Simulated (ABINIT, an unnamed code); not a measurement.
# AlGaP2 (zincblende [001] superlattice) (P-4m2): bands and cutoff in G0W0 with ABINIT

Wanted: a converged G0W0 gap of AlGaP2 (zincblende [001] superlattice) (P-4m2), or an estimate of the limit.

Calculated with ABINIT 10.8.3; LDA and many-body steps on it, plane waves.

The structure was built from a prototype and need not be the compound's stable phase.

### 1. The starting structure

Symmetry: P-4m2, No. 115, tetragonal system. Conventional cell: a = 3.831 Å, b = 3.831 Å, c = 10.812 Å, α = 90.00°, β = 90.00°, γ = 90.00°. Ga has 4 P at 2.34 Å nearest. Nearest to P lie 4 Ga at 2.34 Å. P has 2 Ga at 2.34 Å and 2 Al at 2.35 Å nearest. Al has 4 P at 2.35 Å nearest. Nearest to P lie 4 Al at 2.35 Å. It derives from GaP. Farther neighbours are not listed.

The structure was relaxed with LDA. The structure type comes from a generator and need not be one that this composition takes. The runs that relaxed it are not among those shown.

### 2. Empty states on the mesh, 4×4×1 mesh, 495 bands

This step: ABINIT 10.8.3; DFT, LDA, plane waves, norm-conserving pseudopotentials.

The sums over transitions need many empty states on a uniform mesh; this step solves for them.

Input file run.abi:

```
acell 3*1.0 Angstrom
rprim 
  3.830688026616 0.000000000000 0.000000000000
  0.000000000000 3.830688026616 0.000000000000
  0.000000000000 0.000000000000 10.811721954757
ntypat 3
znucl 31 15 13
natom 8
typat 1 2 1 2 3 2 3 2
xred 
  -0.000000000000 0.000000000000 0.063441387724
  0.500000000000 0.000000000000 0.187500000000
  0.500000000000 0.500000000000 0.311558612276
  -0.000000000000 0.500000000000 0.436103697688
  -0.000000000000 0.000000000000 0.561612115220
  0.500000000000 0.000000000000 0.687500000000
  0.500000000000 0.500000000000 0.813387884780
  -0.000000000000 0.500000000000 0.938896302312
pp_dirpath "pseudos"
pseudos "Ga.upf, P.upf, Al.upf"
ecut 45
ngkpt 4 4 1
nshiftk 1
shiftk 0 0 0
kptopt 1
chksymbreak 0
iscf -2
irdden 1
istwfk *1
nband 495
nbdbuf 44
tolwfr 1e-09
nstep 60
prtvol 0
indata_prefix "in"
outdata_prefix "out"
tmpdata_prefix "tmp"
```

Started as:

```console
OMP_NUM_THREADS=1 mpirun -n 4 abinit run.abi > log
```

Numbers of over 12 decimals in the logs are rounded to 6 here.

Log:

```text
.Version 10.8.3 of ABINIT. v10.8.2 released Aug 2026.

 Symmetries : space group P-4 m 2 (#115); Bravais tP (primitive tetrag.)
[... echo of the input left out ...]
== DATASET  1 ==================================================================
-   mpi_nproc: 4, omp_nthreads: 1 (-1 if OMP is not activated)

--- !DatasetInfo
iteration_state: {dtset: 1, }
dimensions: {natom: 8, nkpt: 6, mband: 495, nsppol: 1, nspinor: 1, nspden: 1, mpw: 15521, }
cutoff_energies: {ecut:  45.0, pawecutdg:  -1.0, }
[...]
3.96689    3.96690    3.97152    3.97990    3.97990    3.98268    3.99794    3.99796
   4.00355    4.01046    4.01058    4.03583    4.03675    4.03751    4.03802    4.04191
   4.04279    4.04530    4.07158    4.07363    4.07566    4.07923    4.09070
 prteigrs : prtvol=0 or 1, do not print more k-points.

== END DATASET(S) ==============================================================
================================================================================

 -outvars: echo values of variables after computation  --------
            nband         495
             nkpt           6
          spgroup         115
 [... the other variables as echoed above ...]

 Calculation completed.
```

Wall time 23 min (4 MPI ranks of Arm Neoverse V1, shared host); peak memory 1.3 GiB; 1.6 h of CPU time.

Numbers from this step:

```yaml
gap: 1.370 eV
k_of_the_valence_top: 0, 0, 0
k_of_the_conduction_bottom: 0.5, 0.5, 0
least_direct_gap: 1.387 eV
k_points_computed: 6
lowest_point_of_the_top_converged_band_above_the_valence_top: 98.4353 eV
```

On this mesh the gap is 1.370 eV.

The density comes from a self-consistent run that is not shown.

### 3. Screening, 4×4×1 mesh, 86 bands, screening to 76.2 eV

The RPA dielectric matrix is built and inverted for each q.

This step: RPA screening on LDA, plane waves, norm-conserving pseudopotentials.

run.abi, as its differences from that of step 2:

```diff
@@ -26,10 +26,11 @@
 chksymbreak 0
-iscf -2
-irdden 1
 istwfk *1
-nband 495
-nbdbuf 44
-tolwfr 1e-09
-nstep 60
-prtvol 0
+occopt 1
+irdwfk 1
+optdriver 3
+nband 86
+ecuteps 2.8
+inclvkb 2
+awtr 1
+symchi 1
 indata_prefix "in"
```

Log:

```text
.Version 10.8.3 of ABINIT. v10.8.2 released Aug 2026.

 Symmetries : space group P-4 m 2 (#115); Bravais tP (primitive tetrag.)
[... echo of the input left out ...]
== DATASET  1 ==================================================================
-   mpi_nproc: 4, omp_nthreads: 1 (-1 if OMP is not activated)

--- !DatasetInfo
iteration_state: {dtset: 1, }
dimensions: {natom: 8, nkpt: 6, mband: 86, nsppol: 1, nspinor: 1, nspden: 1, mpw: 15521, }
cutoff_energies: {ecut:  45.0, pawecutdg:  -1.0, }
electrons: {nelect:   6.80000000E+01, charge:   0.00000000E+00, occopt:   1.00000000E+00, tsmear:   1.00000000E-02, }

 SCREENING: Calculation of the susceptibility and dielectric matrices

 Based on a program developped by R.W. Godby, V. Olevano, G. Onida, and L. Reining.
 Incorporated in ABINIT by V. Olevano, G.-M. Rignanese, and M. Torrent.
.Using double precision arithmetic ; gwpc =  8

[... cell and pseudopotentials left out ...]
--------------------------------------------------------------------------------

 ==== K-mesh for the wavefunctions ====
 Number of points in the irreducible wedge :     6
[... list of points left out ...]
 Together with  8 symmetry operations and time-reversal symmetry
 yields    16 points in the full Brillouin Zone.

 ==== Q-mesh for the screening function ====
 Number of points in the irreducible wedge :     6
[... list of points left out ...]
 Together with  8 symmetry operations and time-reversal symmetry
 yields    16 points in the full Brillouin Zone.

 setmesh: FFT mesh size selected  =    30x   30x   80
          total number of points  =        72000

 vcoul_init : cutoff-mode = AUXILIARY_FUNCTION
 q-points for optical limit:   1
     1)      0.000010    0.000020    0.000030

- screening: taking advantage of time-reversal symmetry
- Maximum band index for partially occupied states nbvw = 34
- Remaining bands to be divided among processors   nbcw = 52
- Number of bands treated by each node ~13

 Number of electrons calculated from density =   68.0000; Expected =   68.0000
 average of density, n =  0.063513
 r_s =    1.5548
 omega_plasma =   24.3101 [eV]

 calculating chi0 at frequencies [eV] :
  1    0.000000E+00    0.000000E+00
  2    0.000000E+00    2.431014E+01

--------------------------------------------------------------------------------
  q-point number  1        q = ( 0.000000, 0.000000, 0.000000) [r.l.u.]
--------------------------------------------------------------------------------
[... chi0 elements left out ...]
 For q-point:  0.000010 0.000020 0.000030
  dielectric constant =  11.7146
  dielectric constant without local fields =  13.1340

  Average fulfillment of the sum rule on Im[epsilon] for q-point    1 :     33.56  [%]
[... wings left out ...]
  q-point number  2        q = ( 0.250000, 0.000000, 0.000000) [r.l.u.]
--------------------------------------------------------------------------------
[... chi0 elements left out ...]
  Average fulfillment of the sum rule on Im[epsilon] for q-point    2 :     36.32  [%]

 [... 4 further q-points ...]
```

Elapsed: 85 s, on 4 MPI ranks; peak memory 2.4 GiB; 5.7 min of CPU time.

Numbers from this step:

```yaml
eps_infinity_with_local_fields_on_this_mesh_along_the_program_s_q_direction: 11.71
the_same_without_local_fields: 13.13
plasma_frequency: 24.31 eV
plane_waves_in_the_screening_matrix: 243
```

Local fields lower ε∞ by 11 %. On a Γ-centred mesh this coarse the value itself is usually too large, while a short band sum pulls it down.

### 4. 86 bands, 76.2 eV

The self-energy is evaluated for the states that the input lists, and the levels follow from it, in one-shot runs by the linearised quasiparticle equation.

This step: G0W0 on LDA, plane waves, norm-conserving pseudopotentials.

run.abi, as its differences from that of step 3:

```diff
@@ -29,8 +29,17 @@
 irdwfk 1
-optdriver 3
+optdriver 4
 nband 86
+gwcalctyp 0
+ecutsigx 45
+symsigma 1
+nkptgw 2
+kptgw 
+  0.0000000000 0.0000000000 0.0000000000
+  0.5000000000 0.5000000000 0.0000000000
+bdgw 
+  33 36
+  33 36
 ecuteps 2.8
-inclvkb 2
-awtr 1
-symchi 1
+irdscr 1
+ppmodel 1
 indata_prefix "in"
```

Log:

```text
.Version 10.8.3 of ABINIT. v10.8.2 released Aug 2026.

 Symmetries : space group P-4 m 2 (#115); Bravais tP (primitive tetrag.)
[... echo of the input left out ...]
== DATASET  1 ==================================================================
-   mpi_nproc: 4, omp_nthreads: 1 (-1 if OMP is not activated)

--- !DatasetInfo
iteration_state: {dtset: 1, }
dimensions: {natom: 8, nkpt: 6, mband: 86, nsppol: 1, nspinor: 1, nspden: 1, mpw: 15521, }
cutoff_energies: {ecut:  45.0, pawecutdg:  -1.0, }
electrons: {nelect:   6.80000000E+01, charge:   0.00000000E+00, occopt:   1.00000000E+00, tsmear:   1.00000000E-02, }

 SIGMA: Calculation of the GW corrections

 Based on a program developped by R.W. Godby, V. Olevano, G. Onida, and L. Reining.
 Incorporated in ABINIT by V. Olevano, G.-M. Rignanese, and M. Torrent.
.Using double precision arithmetic ; gwpc =  8

[... cell and pseudopotentials left out ...]
--------------------------------------------------------------------------------

 ==== K-mesh for the wavefunctions ====
 Number of points in the irreducible wedge :     6
[... list of points left out ...]
 Together with  8 symmetry operations and time-reversal symmetry
 yields    16 points in the full Brillouin Zone.

 ==== Q-mesh for screening function ====
 Number of points in the irreducible wedge :     6
[... list of points left out ...]
 Together with  8 symmetry operations and time-reversal symmetry
 yields    16 points in the full Brillouin Zone.

 vcoul_init : cutoff-mode = AUXILIARY_FUNCTION
 q-points for optical limit:   1
     1)      0.000010    0.000020    0.000030
 setmesh: FFT mesh size selected  =    48x   48x  128
          total number of points  =       294912

 Number of electrons calculated from density =   68.0000; Expected =   68.0000
 average of density, n =  0.063513
 r_s =    1.5548
 omega_plasma =   24.3101 [eV]

 === KS Band Gaps ===
  >>>> For spin  1
   Minimum direct gap =   1.3873 [eV], located at k-point      :   0.0000  0.0000  0.0000
   Fundamental gap    =   1.3699 [eV], Top of valence bands at :   0.0000  0.0000  0.0000
                                       Bottom of conduction at :   0.5000  0.5000  0.0000
 SIGMA fundamental parameters:
 PLASMON POLE MODEL  1
 number of plane-waves for SigmaX                15521
 number of plane-waves for SigmaC and W            243
 number of plane-waves for wavefunctions         15521
 number of bands                                    86
 number of independent spin polarizations            1
 number of spinorial components                      1
 number of k-points in IBZ                           6
 number of q-points in IBZ                           6
 number of symmetry operations                       8
 number of k-points in BZ                           16
 number of q-points in BZ                           16
 number of frequencies for dSigma/dE                 9
 frequency step for dSigma/dE [eV]                0.25
 number of omega for Sigma on real axis              0
 max omega for Sigma on real axis  [eV]           0.00
 zcut for avoiding poles [eV]                     0.10

 EPSILON^-1 parameters (SCR file):
 dimension of the eps^-1 matrix on file            243
 dimension of the eps^-1 matrix used               243
 number of plane-waves for wavefunctions         15521
 number of bands                                    86
 number of q-points in IBZ                           6
 number of frequencies                               2
 number of real frequencies                          1
 number of imag frequencies                          1

 matrix elements of self-energy operator (all in [eV])

 Perturbative Calculation

--- !SelfEnergy_ee
iteration_state: {dtset: 1, }
kpoint     : [   0.000,    0.000,    0.000, ]
spin       : 1
KS_gap     :    1.387
QP_gap     :    2.052
Delta_QP_KS:    0.664
data: !SigmaeeData |
     Band     E0 <VxcDFT>   SigX SigC(E0)      Z dSigC/dE  Sig(E)    E-E0       E
       33   4.829 -12.652 -14.729   2.201   0.781  -0.280 -12.555   0.096   4.925
       34   4.829 -12.652 -14.729   2.201   0.781  -0.280 -12.555   0.096   4.925
       35   6.216  -9.224  -5.205  -3.074   0.805  -0.242  -8.463   0.760   6.977
       36   6.706 -10.703  -6.440  -2.978   0.802  -0.247  -9.673   1.030   7.736

--- !SelfEnergy_ee
iteration_state: {dtset: 1, }
kpoint     : [   0.500,    0.500,    0.000, ]
spin       : 1
KS_gap     :    3.850
QP_gap     :    4.694
Delta_QP_KS:    0.844
data: !SigmaeeData |
     Band     E0 <VxcDFT>   SigX SigC(E0)      Z dSigC/dE  Sig(E)    E-E0       E
       33   2.349 -11.437 -14.336   2.806   0.766  -0.306 -11.508  -0.071   2.278
       34   2.349 -11.437 -14.336   2.806   0.766  -0.306 -11.508  -0.071   2.278
       35   6.199  -9.232  -5.271  -3.003   0.806  -0.241  -8.460   0.773   6.971
       36   6.246  -9.319  -5.351  -3.015   0.806  -0.241  -8.551   0.768   7.014

== END DATASET(S) ==============================================================
================================================================================

 -outvars: echo values of variables after computation  --------
           etotal      0.0000000000E+00
            nband          86
             nkpt           6
          spgroup         115
 [... the other variables as echoed above ...]

 Calculation completed.
```

Wall time 12 s (4 MPI ranks); peak memory 1.4 GiB.

This step gave:

* G0W0 gap on the points computed: 2.046 eV
* starting gap on the mesh: 1.370 eV
* k of the valence top: 0, 0, 0
* k of the conduction bottom: 0.5, 0.5, 0
* Z at the valence top: 0.781
* Z at the conduction bottom: 0.806
* least direct G0W0 gap on the computed points: 2.052 eV

The gap on the mesh goes from 1.37 eV to 2.05 eV, a correction of +0.68 eV.

### 5. Screening, 4×4×1 mesh, 204 bands, screening to 141.5 eV

This step: RPA screening on LDA, plane waves, norm-conserving pseudopotentials.

run.abi, as its differences from that of step 4:

```diff
@@ -29,17 +29,8 @@
 irdwfk 1
-optdriver 4
-nband 86
-gwcalctyp 0
-ecutsigx 45
-symsigma 1
-nkptgw 2
-kptgw 
-  0.0000000000 0.0000000000 0.0000000000
-  0.5000000000 0.5000000000 0.0000000000
-bdgw 
-  33 36
-  33 36
-ecuteps 2.8
-irdscr 1
-ppmodel 1
+optdriver 3
+nband 204
+ecuteps 5.2
+inclvkb 2
+awtr 1
+symchi 1
 indata_prefix "in"
```

Log:

```text
.Version 10.8.3 of ABINIT. v10.8.2 released Aug 2026.

 Symmetries : space group P-4 m 2 (#115); Bravais tP (primitive tetrag.)
[... echo of the input left out ...]
== DATASET  1 ==================================================================
-   mpi_nproc: 4, omp_nthreads: 1 (-1 if OMP is not activated)

--- !DatasetInfo
iteration_state: {dtset: 1, }
dimensions: {natom: 8, nkpt: 6, mband: 204, nsppol: 1, nspinor: 1, nspden: 1, mpw: 15521, }
cutoff_energies: {ecut:  45.0, pawecutdg:  -1.0, }
electrons: {nelect:   6.80000000E+01, charge:   0.00000000E+00, occopt:   1.00000000E+00, tsmear:   1.00000000E-02, }

 SCREENING: Calculation of the susceptibility and dielectric matrices

 Based on a program developped by R.W. Godby, V. Olevano, G. Onida, and L. Reining.
 Incorporated in ABINIT by V. Olevano, G.-M. Rignanese, and M. Torrent.
.Using double precision arithmetic ; gwpc =  8

[... cell and pseudopotentials left out ...]
--------------------------------------------------------------------------------

 ==== K-mesh for the wavefunctions ====
 Number of points in the irreducible wedge :     6
[... list of points left out ...]
 Together with  8 symmetry operations and time-reversal symmetry
 yields    16 points in the full Brillouin Zone.

 ==== Q-mesh for the screening function ====
 Number of points in the irreducible wedge :     6
[... list of points left out ...]
 Together with  8 symmetry operations and time-reversal symmetry
 yields    16 points in the full Brillouin Zone.

 setmesh: FFT mesh size selected  =    40x   40x   96
          total number of points  =       153600

 vcoul_init : cutoff-mode = AUXILIARY_FUNCTION
 q-points for optical limit:   1
     1)      0.000010    0.000020    0.000030

- screening: taking advantage of time-reversal symmetry
- Maximum band index for partially occupied states nbvw = 34
- Remaining bands to be divided among processors   nbcw = 170
- Number of bands treated by each node ~42

 Number of electrons calculated from density =   68.0000; Expected =   68.0000
 average of density, n =  0.063513
 r_s =    1.5548
 omega_plasma =   24.3101 [eV]

 calculating chi0 at frequencies [eV] :
  1    0.000000E+00    0.000000E+00
  2    0.000000E+00    2.431014E+01

--------------------------------------------------------------------------------
  q-point number  1        q = ( 0.000000, 0.000000, 0.000000) [r.l.u.]
--------------------------------------------------------------------------------
[... chi0 elements left out ...]
 For q-point:  0.000010 0.000020 0.000030
  dielectric constant =  11.7711
  dielectric constant without local fields =  13.1545

  Average fulfillment of the sum rule on Im[epsilon] for q-point    1 :     47.14  [%]
[... wings left out ...]
  q-point number  2        q = ( 0.250000, 0.000000, 0.000000) [r.l.u.]
--------------------------------------------------------------------------------
[... chi0 elements left out ...]
  Average fulfillment of the sum rule on Im[epsilon] for q-point    2 :     48.42  [%]

 [... 4 further q-points ...]
```

The job ended after 7.4 min (4 MPI ranks; peak memory 5.6 GiB; 30 min of CPU time).

Numbers from this step:

```yaml
eps_infinity_with_local_fields_on_this_mesh_along_the_program_s_q_direction: 11.77
the_same_without_local_fields: 13.15
plasma_frequency: 24.31 eV
plane_waves_in_the_screening_matrix: 617
```

(Part 1 of 2 ends here.)

[Paths, hosts, dates, memory and timing lines, banners, echoed tables and standing remarks are left out of the program output.]

[Logs are printed without paths, hosts, clocks, repeated set-up lines and the standing remarks that a program may print on its own settings, such as how far it seeks lower states.]

[Runs of the session that timed out or met a known fault of the program may be left out.]

[Hosts, paths, dates, database ids (printed as entryN), source tags and the programs' standing remarks are cut or masked in the printed files.]

[G0W0 gaps are taken among the corrected bands and points alone; a level outside them can change the order at an edge.]

[Where the unnamed code stands beside ABINIT at settings called matched, ABINIT's density can come from a denser mesh and the files from another edition; pairs whose starting gaps differed by over 0.03 eV were left out, so agreement reads better than it is.]
